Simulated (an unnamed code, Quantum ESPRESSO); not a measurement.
# STM maps of InP(110), 5 layers, part 3 of 5

Aim: filled- and empty-state images of InP(110), 5 layers in the Tersoff-Hamann picture.

Quantum ESPRESSO 7.5; plane-wave DFT, PBE, GBRV ultrasoft pseudopotentials; geometry and cross-check by the unnamed code with PAW datasets.

So far. Step 2 (Geometry from the unnamed code): The relaxation lowers the energy by 119 meV an atom. Held were the atoms numbered 5 and 6; the forces quoted are those on the free ones. Step 4 (Electrostatic potential): The vacuum is flat to 0.1 meV/Å, so its level is well defined. Inside the slab the curve depends on the local part of the pseudopotentials; only the vacuum level has a meaning of its own.

### Step 5. Non-self-consistent run on a denser mesh

An energy window needs more k-points and empty bands than the ground state, and tightly converged tails in the vacuum.

Input file nscf.in:

```
&control
  prefix = 'nscf'
  outdir = './out'
  pseudo_dir = './pseudo'
  calculation = 'nscf'
/
&system
  ibrav = 0
  nat = 10
  ntyp = 2
  ecutwfc = 40
  ecutrho = 200
  occupations = 'smearing'
  smearing = 'gaussian'
  degauss = 0.01
  nbnd = 57
/
&electrons
  conv_thr = 1e-09
  mixing_beta = 0.4
  electron_maxstep = 120
  mixing_mode = 'local-TF'
  diago_full_acc = .true.
/
ATOMIC_SPECIES
  In  114.8180  in_pbe_v1.4.uspp.F.UPF
  P   30.9738  p_pbe_v1.5.uspp.F.UPF
CELL_PARAMETERS angstrom
  5.96000000000000 0.00000000000000 0.00000000000000
  0.00000000000000 4.21435641590000 0.00000000000000
  0.00000000000000 0.00000000000000 24.42871283170000
ATOMIC_POSITIONS crystal
  In  0.065443064415 0.000000000000 0.345447476019
  P   0.275974423654 0.500000000000 0.318594108099
  In  0.492997827597 0.500000000000 0.410804822619
  P   0.743919781131 -0.000000000000 0.414188789295
  In  0.000000000000 0.000000000000 0.500000000000
  P   0.250000000000 0.500000000000 0.500000000000
  In  0.492997827597 0.500000000000 0.589195177381
  P   0.743919781131 0.000000000000 0.585811210705
  In  0.065443064415 -0.000000000000 0.654552523981
  P   0.275974423654 0.500000000000 0.681405891901
K_POINTS automatic
  8 12 1 0 0 0
```

Run with:

```
cp -r out/scf.save out/nscf.save
cp out/scf.xml out/nscf.xml
OMP_NUM_THREADS=1 mpirun -n 4 pw.x -nk 1 -in nscf.in > nscf.out
```

Output:

```text
[banner, memory and clock lines left out]
Program PWSCF v.7.5 starts
[citation notice left out]

[...]
Message from routine setup:
[...]
bravais-lattice index     =            0
     lattice parameter (alat)  =      11.2628  a.u.
     unit-cell volume          =    4140.7090 (a.u.)^3
     number of atoms/cell      =           10
     number of atomic types    =            2
     number of electrons       =        90.00
     number of Kohn-Sham states=           57
     kinetic-energy cutoff     =      40.0000  Ry
     charge density cutoff     =     200.0000  Ry
     Exchange-correlation=  SLA  PW   PBX  PBC
                           (   1   4   3   4   0   0   0)

[...]
PseudoPot. # 1 for In read from file:
     ./pseudo/in_pbe_v1.4.uspp.F.UPF
     Pseudo is Ultrasoft + core correction, Zval = 13.0
     Generated by new atomic code, or converted to UPF format
     Using radial grid of  889 points,  6 beta functions with:
                l(1) =   0
                l(2) =   0
                l(3) =   1
                l(4) =   1
                l(5) =   2
                l(6) =   2
     Q(r) pseudized with  6 coefficients,  rinner =    1.400   1.400   1.400
                                                       1.400   1.400

     PseudoPot. # 2 for P  read from file:
     ./pseudo/p_pbe_v1.5.uspp.F.UPF
     Pseudo is Ultrasoft + core correction, Zval =  5.0
     Generated by new atomic code, or converted to UPF format
     Using radial grid of  903 points,  6 beta functions with:
                l(1) =   0
                l(2) =   0
                l(3) =   1
                l(4) =   1
                l(5) =   2
                l(6) =   2
     Q(r) pseudized with  8 coefficients,  rinner =    1.300   1.300   1.300
                                                       1.300   1.300

     atomic species   valence    mass     pseudopotential
     In               13.00   114.81800     In( 1.00)
     P                 5.00    30.97380     P ( 1.00)

      4 Sym. Ops. (no inversion) found

[...]
number of k points=    35  Gaussian smearing, width (Ry)=  0.0100
[...]
Dense  grid:   197543 G-vectors     FFT dimensions: (  54,  36, 216)

     Smooth grid:   141393 G-vectors     FFT dimensions: (  45,  36, 192)

     The potential is recalculated from file :
     ./out/nscf.save/charge-density

     negative rho (up, down):  3.945E-04 0.000E+00
     Starting wfcs are   65 randomized atomic wfcs

     Band Structure Calculation
     Davidson diagonalization with overlap
     c_bands:  1 eigenvalues not converged
     c_bands:  1 eigenvalues not converged
     c_bands:  1 eigenvalues not converged
     c_bands:  1 eigenvalues not converged
     c_bands:  1 eigenvalues not converged

     ethr =  1.11E-12,  avg # of iterations =106.6

     End of band structure calculation

          k = 0.0000 0.0000 0.0000 ( 17623 PWs)   bands (ev):

   -14.5123 -14.5084 -14.4526 -14.4216 -14.3636 -14.3607 -14.3544 -14.3535
   -14.3281 -14.2953 -14.2949 -14.2933 -14.2571 -14.2491 -14.2304 -14.1919
   -14.1870 -14.1772 -14.1726 -14.1719 -14.1617 -14.1140 -14.1036 -14.0993
   -14.0925 -11.1490 -10.5358  -9.7063  -9.2489  -9.1559  -5.5928  -5.0427
    -4.1932  -3.5555  -2.6864  -2.6164  -2.1875  -2.1027  -1.7364  -1.6738
    -1.0333  -0.5911  -0.5488  -0.4722  -0.2280   0.8272   1.7180   1.7219
     2.1290   2.2177   2.6546   3.1952   3.7094   3.9752   4.1339   4.3176
     4.3640

          k = 0.0000 0.1179 0.0000 ( 17626 PWs)   bands (ev):

   -14.5115 -14.5071 -14.4511 -14.4217 -14.3640 -14.3602 -14.3579 -14.3572
   -14.3292 -14.3025 -14.2947 -14.2869 -14.2573 -14.2464 -14.2271 -14.1904
   -14.1883 -14.1789 -14.1740 -14.1700 -14.1590 -14.1131 -14.1027 -14.1004
   -14.0937 -11.1012 -10.4923  -9.6677  -9.2210  -9.1419  -5.5847  -5.0541
    -4.2216  -3.5577  -2.6713  -2.6181  -2.4141  -2.1182  -1.9819  -1.6586
    -1.2800  -0.8006  -0.7153  -0.5430  -0.4508   1.1661   1.9105   1.9638
     2.3473   2.4539   2.8429   3.1689   3.5752   3.7857   4.0357   4.3693
     4.5237

[...]
the Fermi energy is     0.2982 ev
     (compare with:     0.2994 eV, computed in scf)

[...]
```

This step gave:

* Fermi energy: 0.2982 eV

Routines nest. By routine:

```tsv
routine	calls
PWSCF	1
electrons	1
c_bands	1
cegterg	200
h_psi	3967
vloc_psi	3967
fftw	299428
h_psi:calbec	3967
calbec	3967
add_vuspsi	3967
s_psi	3967
cdiaghg	3767
g_psi	3732
init_run	1
```

### Step 6. States from -2 to 0 eV

plot_num = 10 sums |ψ|² between emin and emax. In the Tersoff-Hamann picture the current is taken as proportional to this sum, best at low bias; filled states show at negative sample bias.

Input file ildos0.in:

```
&inputpp
  prefix = 'nscf'
  outdir = './out'
  filplot = 'ildos0.dat'
  plot_num = 10
  emin = -1.7018
  emax = 0.2982
/
```

Run with:

```
OMP_NUM_THREADS=1 mpirun -n 4 pp.x -in ildos0.in > ildos0.out
```

Output:

```text
[banner, memory and clock lines left out]
Program POST-PROC v.7.5 starts

          URL

     ./out/nscf.save/

     IMPORTANT: XC functional enforced from input :
     Exchange-correlation= PBE
                           (   1   4   3   4   0   0   0)
     Any further DFT definition will be discarded
     Please, verify this is what you really want

     negative rho (up, down):  3.945E-04 0.000E+00

     Calling punch_plot, plot_num =  10
     Writing data to file  ildos0.dat
     Message from routine chdens:
     namelist plot not found or invalid, exiting
```

Numbers from this step:

| Property | Result |
| --- | --- |
| corrugation, -2 to 0 eV, current set at 3.5 Å | 1.193 Å |
| decay constant κ of the states from -2 to 0 eV (the density falls as exp(−2κz)) | 1.324 Å⁻¹ |

Window -2 to 0 eV. The planar mean of the window's density by height over the top atom:

```tsv
height over the top atom (Å)	planar mean of the window's density (e/Å³)
1.50	0.00784
1.70	0.00475
1.90	0.00285
2.10	0.00170
2.30	0.00101
2.50	6.0e-4
2.70	3.6e-4
2.90	2.1e-4
3.10	1.2e-4
3.30	7.3e-5
3.50	4.3e-5
3.70	2.5e-5
3.90	1.5e-5
4.10	8.6e-6
4.30	5.1e-6
4.50	3.1e-6
4.70	1.8e-6
4.90	1.1e-6
```

Density over a1 and a2. Window -2 to 0 eV about the Fermi level; constant height, 2.5 Å over the top atom.

Ten even steps from '0' (0.06 × 1e-3 e/Å³) to '9' (2.54 × 1e-3 e/Å³), each cell a mean:
```
000111111111000000000000000
001111111111100000000000000
011111222221110000000000000
011122233322211000000000000
111223334333221100000000000
112234455544322100000000000
112345566655432110000000001
123345677766432210000000001
123456788876543211000000001
123457899987643211000000001
123467899987643211000000001
123467899987643211000000001
123457889987543211000000001
123456788876543210000000001
122345667665432110000000001
112334555554322110000000000
112233444443221100000000000
011222333332211000000000000
011112222222111000000000000
001111111111110000000000000
000111111111100000000000000
000111111111000000000000000
```
Columns: a1 from 0 to 0.963; rows upwards: a2 from 0 to 0.972.

Density over a1 and a2. Window -2 to 0 eV about the Fermi level; constant height, 3.5 Å over the top atom.

Values in units of 1e-4 e/Å³, 12 rows by 16 columns, each cell a mean:
```
0.2 0.3 0.3 0.4 0.4 0.4 0.4 0.3 0.3 0.2 0.1 0.1 0.1 0.1 0.1 0.2
0.3 0.3 0.4 0.5 0.5 0.5 0.5 0.4 0.3 0.2 0.2 0.1 0.1 0.1 0.1 0.2
0.3 0.4 0.6 0.7 0.7 0.7 0.7 0.5 0.4 0.3 0.2 0.1 0.1 0.1 0.1 0.2
0.4 0.5 0.7 0.8 1.0 1.0 0.9 0.7 0.5 0.4 0.2 0.2 0.1 0.1 0.2 0.3
0.4 0.6 0.8 1.0 1.2 1.2 1.0 0.9 0.6 0.4 0.3 0.2 0.1 0.2 0.2 0.3
0.4 0.7 0.9 1.1 1.3 1.3 1.2 0.9 0.7 0.5 0.3 0.2 0.1 0.1 0.2 0.3
0.4 0.6 0.9 1.1 1.2 1.3 1.1 0.9 0.7 0.5 0.3 0.2 0.1 0.2 0.2 0.3
0.4 0.6 0.8 1.0 1.1 1.1 1.0 0.8 0.6 0.4 0.3 0.2 0.1 0.1 0.2 0.3
0.3 0.5 0.6 0.8 0.9 0.9 0.8 0.7 0.5 0.3 0.2 0.2 0.1 0.1 0.2 0.2
0.3 0.4 0.5 0.6 0.7 0.7 0.6 0.5 0.4 0.3 0.2 0.1 0.1 0.1 0.1 0.2
0.2 0.3 0.4 0.4 0.5 0.5 0.4 0.4 0.3 0.2 0.2 0.1 0.1 0.1 0.1 0.2
0.2 0.3 0.3 0.4 0.4 0.4 0.4 0.3 0.2 0.2 0.1 0.1 0.1 0.1 0.1 0.2
```
Columns: a1 from 0 to 0.963; rows upwards: a2 from 0 to 0.972.

Tip height over the top atom over a1 and a2. Window -2 to 0 eV about the Fermi level; constant current, set by the mean density at 3.5 Å.

Ten even steps from '0' (2.71 Å) to '9' (3.87 Å), each cell a mean:
```
445556666666554332100001123
455566666666655432100001223
455666777776665433210011233
456677777777665443210011234
566778888887776554321112234
567788888888876654321112344
567788999998887655432112345
677889999999887765432222345
677889999999888765432222345
677899999999988765432223345
678899999999987765532222345
678899999999988765432223345
677899999999888765432222345
677889999999887765432222345
667889999998887665432212345
567788989988877654322112334
566778888888776654321112334
556677878877766543211111234
456667777777665443210011234
455566667766655432100001223
445556666666554432100001123
345556666666554321000001223
```
Columns: a1 from 0 to 0.963; rows upwards: a2 from 0 to 0.972.

Density of the states in the window in the ca plane at fractional y = 0.000, with atoms of In and P within 0.2 Å of it.

Values in Å⁻³, 9 rows by 16 columns, each cell a mean:
```
0.00 0.00 0.00 0.00 0.00 0.00 0.00 0.01 0.01 0.06 0.08 0.04 0.05 0.05 0.08 0.04
0.00 0.00 0.00 0.00 0.00 0.00 0.00 0.00 0.02 0.12 0.13 0.08 0.02 0.10 0.13 0.10
0.00 0.00 0.00 0.00 0.00 0.00 0.00 0.00 0.02 0.10 0.14 0.06 0.01 0.08 0.14 0.08
0.00 0.00 0.00 0.00 0.00 0.00 0.00 0.00 0.01 0.05 0.08 0.02 0.00 0.04 0.09 0.04
0.00 0.00 0.00 0.00 0.00 0.00 0.00 0.00 0.00 0.01 0.02 0.01 0.00 0.01 0.02 0.01
0.00 0.00 0.00 0.00 0.00 0.00 0.00 0.00 0.01 0.00 0.00 0.00 0.00 0.00 0.00 0.00
0.00 0.00 0.00 0.00 0.00 0.00 0.00 0.01 0.02 0.01 0.00 0.01 0.01 0.01 0.00 0.01
0.00 0.00 0.00 0.00 0.00 0.00 0.00 0.02 0.03 0.01 0.00 0.02 0.02 0.01 0.00 0.01
0.00 0.00 0.00 0.00 0.00 0.00 0.00 0.01 0.07 0.01 0.02 0.02 0.06 0.02 0.02 0.03
```
Columns run along c (16.0 Å, from fractional 0.00 to 0.66 of the cell), rows up along a (6.0 Å). Atoms in or near the plane, at fractional coordinates: In at (0.35, 0.07), P at (0.41, 0.74), In at (0.50, 0.00), P at (0.59, 0.74), In at (0.65, 0.07).

Shared out to the nearest atoms, the density of the states in the window has 75 % on P; its largest share on one atom is 20 % (P2), and it takes 6 of the 10 atoms to pass 80 %.

### Step 7. Image for the window 0 to 2 eV

Input file ildos1.in:

```
&inputpp
  prefix = 'nscf'
  outdir = './out'
  filplot = 'ildos1.dat'
  plot_num = 10
  emin = 0.2982
  emax = 2.2982
/
```

Run with:

```
OMP_NUM_THREADS=1 mpirun -n 4 pp.x -in ildos1.in > ildos1.out
```

Read from the output:

* corrugation, 0 to 2 eV, current set at 2.5 Å: 0.9327 Å
* corrugation, 0 to 2 eV, current set at 3.5 Å: 0.5599 Å
* decay constant κ of the states from 0 to 2 eV (the density falls as exp(−2κz)): 0.9757 Å⁻¹

Window 0 to 2 eV. The planar mean of the window's density by height over the top atom:

```tsv
height over the top atom (Å)	planar mean of the window's density (e/Å³)
1.50	0.00574
1.70	0.00396
1.90	0.00273
2.10	0.00187
2.30	0.00128
2.50	8.7e-4
2.70	5.9e-4
2.90	4.0e-4
3.10	2.7e-4
3.30	1.8e-4
3.50	1.3e-4
3.70	8.4e-5
3.90	5.7e-5
4.10	3.8e-5
4.30	2.6e-5
4.50	1.8e-5
4.70	1.2e-5
4.90	8.1e-6
```

Density over a1 and a2. Window 0 to 2 eV about the Fermi level; constant height, 2.5 Å over the top atom.

Ten even steps from '0' (0.38 × 1e-3 e/Å³) to '9' (1.93 × 1e-3 e/Å³), each cell a mean:
```
998765432110000000112456789
998765432110000000112356789
887765432211000000112345678
777655432211000000012345667
666554433221100000011234556
555544433321100000001223445
444444443322110000001122334
344444444332110000000112233
333344444432210000000011222
233344444433210000000011122
223344454433210000000001112
223344454433210000000001122
233344444432210000000011122
333444444332210000000111223
444444444332110000000122334
555544443322110000001123344
666554433221100000011234456
776654433211100000012234567
887665432211000000012345678
988765432111000000112346788
998765432110000000112356789
999765432110000000112456899
```
Columns: a1 from 0 to 0.963; rows upwards: a2 from 0 to 0.972.

Tip height over the top atom over a1 and a2. Window 0 to 2 eV about the Fermi level; constant current, set by the mean density at 2.5 Å.

Ten even steps from '0' (1.92 Å) to '9' (2.85 Å), each cell a mean:
```
999988765432110012345678999
999987765432211012345678999
999887765443211111345678899
998887765543321111234677889
888887766554321111234567788
888777766654432111123456777
777777776655432110123455667
677777777665432110012345566
666677777765542110001234455
566677777766543100001123445
556677777766543100000123345
556677777766543100000123445
566677777765543100001233455
666777777665432110012234556
777777776665432110112345667
777777766654432111123456677
888877766554322111234567788
988887766544321111234567888
999887765543221111245678899
999987765433211012345678899
999988765432210012345678999
999988765432110012345778999
```
Columns: a1 from 0 to 0.963; rows upwards: a2 from 0 to 0.972.

Density over a1 and a2. Window 0 to 2 eV about the Fermi level; constant height, 3.5 Å over the top atom.

Values in units of 1e-4 e/Å³, 12 rows by 16 columns, each cell a mean:
```
2.1 2.0 1.8 1.6 1.3 1.1 0.9 0.8 0.8 0.8 0.9 1.0 1.3 1.6 1.9 2.0
2.0 1.9 1.8 1.6 1.3 1.2 1.0 0.9 0.8 0.8 0.9 1.0 1.2 1.5 1.7 1.9
1.8 1.8 1.7 1.5 1.4 1.2 1.0 0.9 0.8 0.8 0.8 0.9 1.1 1.3 1.5 1.7
1.6 1.6 1.6 1.5 1.4 1.3 1.1 0.9 0.8 0.8 0.8 0.9 1.0 1.2 1.4 1.5
1.4 1.5 1.5 1.5 1.4 1.3 1.1 1.0 0.9 0.8 0.7 0.8 0.9 1.1 1.2 1.3
1.4 1.4 1.5 1.5 1.4 1.3 1.2 1.0 0.9 0.8 0.7 0.8 0.9 1.0 1.1 1.3
1.4 1.4 1.5 1.5 1.4 1.3 1.2 1.0 0.9 0.8 0.7 0.8 0.9 1.0 1.1 1.3
1.5 1.5 1.5 1.5 1.4 1.3 1.1 1.0 0.8 0.8 0.8 0.8 0.9 1.1 1.3 1.4
1.7 1.7 1.6 1.5 1.4 1.2 1.1 0.9 0.8 0.8 0.8 0.9 1.0 1.2 1.4 1.6
1.9 1.8 1.7 1.5 1.4 1.2 1.0 0.9 0.8 0.8 0.8 1.0 1.2 1.4 1.6 1.8
2.0 1.9 1.8 1.6 1.3 1.1 1.0 0.8 0.8 0.8 0.9 1.0 1.2 1.5 1.8 2.0
2.1 2.0 1.8 1.6 1.3 1.1 0.9 0.8 0.8 0.8 0.9 1.0 1.3 1.6 1.9 2.0
```
Columns: a1 from 0 to 0.963; rows upwards: a2 from 0 to 0.972.

Tip height over the top atom over a1 and a2. Window 0 to 2 eV about the Fermi level; constant current, set by the mean density at 3.5 Å.

Values in Å, 12 rows by 16 columns, each cell a mean:
```
3.74 3.72 3.68 3.61 3.53 3.44 3.34 3.26 3.22 3.23 3.30 3.40 3.52 3.61 3.68 3.72
3.71 3.70 3.67 3.61 3.54 3.45 3.36 3.29 3.24 3.23 3.29 3.38 3.49 3.58 3.65 3.70
3.67 3.67 3.64 3.60 3.54 3.48 3.40 3.32 3.25 3.23 3.26 3.34 3.44 3.54 3.60 3.65
3.62 3.63 3.62 3.60 3.55 3.50 3.43 3.35 3.27 3.22 3.23 3.29 3.38 3.47 3.54 3.59
3.58 3.59 3.60 3.58 3.56 3.52 3.45 3.37 3.29 3.23 3.21 3.25 3.32 3.41 3.48 3.53
3.54 3.57 3.59 3.58 3.57 3.53 3.47 3.38 3.30 3.22 3.19 3.22 3.29 3.38 3.44 3.50
3.55 3.58 3.59 3.58 3.57 3.53 3.47 3.38 3.30 3.22 3.20 3.23 3.30 3.38 3.45 3.51
3.59 3.60 3.60 3.59 3.56 3.52 3.45 3.37 3.28 3.23 3.21 3.26 3.33 3.43 3.50 3.55
3.64 3.64 3.62 3.60 3.55 3.49 3.42 3.34 3.27 3.22 3.25 3.31 3.40 3.50 3.57 3.61
3.69 3.68 3.65 3.60 3.54 3.47 3.39 3.31 3.25 3.23 3.27 3.35 3.46 3.56 3.62 3.67
3.72 3.71 3.67 3.61 3.53 3.45 3.36 3.28 3.23 3.23 3.29 3.39 3.50 3.60 3.66 3.71
3.74 3.72 3.69 3.61 3.53 3.44 3.34 3.26 3.22 3.23 3.30 3.41 3.52 3.62 3.68 3.73
```
Columns: a1 from 0 to 0.963; rows upwards: a2 from 0 to 0.972.

### Step 8. States from -1 to 0 eV

Input file ildos2.in:

```
&inputpp
  prefix = 'nscf'
  outdir = './out'
  filplot = 'ildos2.dat'
  plot_num = 10
  emin = -0.7018
  emax = 0.2982
/
```

Run with:

```
OMP_NUM_THREADS=1 mpirun -n 4 pp.x -in ildos2.in > ildos2.out
```

This step gave:

* corrugation, -1 to 0 eV, current set at 3.5 Å: 1.159 Å
* decay constant κ of the states from -1 to 0 eV (the density falls as exp(−2κz)): 1.236 Å⁻¹

Window -1 to 0 eV. Table of planar mean of the window's density by height over the top atom:

```tsv
height over the top atom (Å)	planar mean of the window's density (e/Å³)
1.50	0.00132
1.70	8.2e-4
1.90	5.0e-4
2.10	3.1e-4
2.30	1.9e-4
2.50	1.2e-4
2.70	7.2e-5
2.90	4.4e-5
3.10	2.7e-5
3.30	1.6e-5
3.50	1.0e-5
3.70	6.0e-6
3.90	3.7e-6
4.10	2.2e-6
4.30	1.4e-6
4.50	8.4e-7
4.70	5.2e-7
4.90	3.1e-7
```

Tip height over the top atom over a1 and a2. Window -1 to 0 eV about the Fermi level; constant current, set by the mean density at 3.5 Å.

Ten even steps from '_' (2.75 Å) to '@' (3.87 Å), each cell a mean:
```
::::--==++++**############******++==--::..________....
::----==++****##############****++==--::..________....
::--==++++**########%%######****++==--::....______....
----==++****####%%%%%%%%%%####**++==----::..______..::
----==++**####%%%%%%%%%%%%%%##****++==--::..______..::
--==++**####%%%%%%@@@@%%%%%%%%##**++==--::..____....::
--==++**##%%%%%%@@@@@@@@@@%%%%##****==--::........::::
--==++**##%%%%@@@@@@@@@@@@%%%%####**++==--::........::
==++**####%%@@@@@@@@@@@@@@@@%%%%##**++==--::........::
==++**####%%@@@@@@@@@@@@@@@@%%%%##**++==--::........--
==++++##%%%%@@@@@@@@@@@@@@@@@@%%##**++==--::......::--
==++**####%%@@@@@@@@@@@@@@@@%%%%##**++==--::......::--
==++**####%%@@@@@@@@@@@@@@@@%%%%##**++==--::........--
--++++####%%@@@@@@@@@@@@@@@@%%%%##**++==--::......::::
--==++**##%%%%%%@@@@@@@@@@%%%%####**==--::::........::
--==++**####%%%%%%@@@@@@%%%%%%##**++==--::..____..::::
--==++****##%%%%%%%%%%%%%%%%####**++==--::..______..::
----==++**######%%%%%%%%%%####**++==----::..______..::
::--==++****######%%%%%%######**++==--::....______..::
::--====++****##############****++==--::..________....
::----==++++**############******++==--::..________....
::----==++++****##########****++++==--::..__________..
```
Columns: a1 from 0 to 0.963; rows upwards: a2 from 0 to 0.972.

(Part 3 of 5 ends here.)

[Logs are printed without paths, hosts, clocks, repeated set-up lines and the standing remarks that a program may print on its own settings, such as how far it seeks lower states.]

[Hosts, paths, dates, database ids (printed as entryN), source tags and the programs' standing remarks are cut or masked in the printed files.]

[Maps of the electrostatic potential energy from the unnamed code leave out the sawtooth potential of an applied field or a dipole correction, so their vacuum need not be flat; planar profiles and work functions include it.]
